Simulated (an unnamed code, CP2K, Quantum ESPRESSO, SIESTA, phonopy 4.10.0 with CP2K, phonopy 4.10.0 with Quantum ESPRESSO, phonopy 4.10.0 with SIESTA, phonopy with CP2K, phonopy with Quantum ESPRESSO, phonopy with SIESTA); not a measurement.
# NaZr (Pm-3m): frozen phonons in the unit cell

Aim: the zone-centre modes of NaZr (Pm-3m) from the forces on displaced atoms, in more than one program.

Program: Quantum ESPRESSO 7.5. Level of theory: DFT PBE, plane waves, GBRV ultrasoft pseudopotentials (first level). Results are calculated unless marked as measured.

The structure was built from a prototype and need not be the compound's stable phase.

### 1. The structure

The structure is cubic, space group Pm-3m (No. 221). The conventional cell has a = 3.855 Å, b = 3.855 Å, c = 3.855 Å, α = 90.00°, β = 90.00°, γ = 90.00°. Nearest to Na lie 8 Zr at 3.34 Å. Nearest to Zr lie 8 Na at 3.34 Å. Farther neighbours are not listed.

### 2. A first look

A cheap run with smearing and empty bands tells whether the crystal has a gap, which sets the smearing width and the k meshes later on.

This step: DFT PBE, scalar-relativistic, plane waves, PAW; PAW set soft_1 (unnamed code).

Contents of input.yaml:

```yaml
crystal:
  lattice:
    - [3.85490464, 0.0, 0.0]
    - [0.0, 3.85490464, 0.0]
    - [0.0, 0.0, 3.85490464]
  atoms:
    - { symbol: Na, position: [0.0, 0.0, 0.0] }
    - { symbol: Zr, position: [0.5, 0.5, 0.5] }
kpoints:
  mp_grid: { grid: [6, 6, 6] }
hamiltonian:
  xc: pbe
  pseudopotentials: { kind: paw, paw: { folder: soft_1 } }
scf:
  occupations: { method: gaussian, width: 0.1 }
output:
  forces: true
  stress: true
  eigenvalues: true
```

On the command line:

```
$ dft run input.yaml --threads 4 --pin off --max-ram 9216MiB --backend cpu --events-out ev --progress --plain --runs-dir out
```

Then come: relaxing the cell, Quantum ESPRESSO PBE; forces on displaced atoms, Quantum ESPRESSO PBE (own cell); from forces to phonons, Quantum ESPRESSO PBE (own cell); displaced cells, SIESTA PBE TZP; from forces to phonons, SIESTA PBE TZP; the two compared: Quantum ESPRESSO PBE GBRV ultrasoft 45 (own cell) and SIESTA PBE TZP; forces on displaced atoms, CP2K GFN1-xTB; force constants by phonopy, CP2K GFN1-xTB; side by side: Quantum ESPRESSO PBE GBRV ultrasoft 45 (own cell) and CP2K GFN1-xTB; all levels side by side. Settings of the main run: X PBE, P GBRV ultrasoft, cutoff 45 Ry, smearing width 0.00735 Ry, 12×12×12 k-mesh, own relaxed cell on, 1×1×1 supercell, displacement 0.02 Å, n displaced cells 2.

Q: Predict the highest and lowest optical mode, Quantum ESPRESSO PBE GBRV ultrasoft 45 (own cell).

2 atoms give 6 modes, of which three are translations at zero and 3 are optical. In the optical mode the centre of mass rests, so Na takes the share M(Zr)/(M(Na) + M(Zr)) = 80 % of the kinetic energy. With Quantum ESPRESSO PBE the optical modes of NaZr at the zone centre lie at 223 cm⁻¹, so it is stable at Γ.

* highest and lowest optical mode, Quantum ESPRESSO PBE GBRV ultrasoft 45 (own cell): 223 and 223 cm⁻¹
* highest and lowest optical mode, SIESTA PBE TZP: 232 and 232 cm⁻¹
* highest and lowest optical mode, CP2K GFN1-xTB: 369 and 369 cm⁻¹
* highest optical zone-centre mode (no LO-TO term) (first level): 222.8 cm⁻¹

In the first level's cell, SIESTA PBE TZP misses Quantum ESPRESSO PBE GBRV ultrasoft 45 by 4.0 %, and CP2K GFN1-xTB, the farthest, misses it by 66 % of its highest frequency (root mean square). SIESTA PBE TZP and CP2K GFN1-xTB stand 62 % apart by the same measure. No row of the table has an imaginary mode at the zone centre; other wavevectors were not solved. Fitted and semiempirical models are trusted only near the systems that they were fitted to. These are harmonic frequencies at zero temperature: anharmonic shifts and linewidths and thermal expansion are left out. In a metal the frequencies hang on the k mesh and the smearing, most of all near Kohn anomalies. The runs are without spin polarisation, although the cell has an odd electron count or an open d or f shell, so a magnetic state was not tested. The structure is a hypothetical one, built on a prototype. The electrons are smeared by 0.0999611 and 0.1 eV in the forces, which acts like an electron temperature; in a metal or semimetal, modes can move by several per cent with it and with the k mesh.

Measured cost (NaZr, 2 atoms), on 4 threads of Arm Neoverse V1, shared host:

| program | run | level | k-mesh | cutoff | basis | supercell | wall time |
| --- | --- | --- | --- | --- | --- | --- | --- |
| unnamed code | SCF | PBE | 6×6×6 | 420 eV | – | – | 0.52 s |

[Host names and launcher messages were left out of these logs when they were recorded.]

[Logs are printed without paths, hosts, clocks, repeated set-up lines and the standing remarks that a program may print on its own settings, such as how far it seeks lower states.]

[Hosts, paths, dates, database ids (printed as entryN), source tags and the programs' standing remarks are cut or masked in the printed files.]
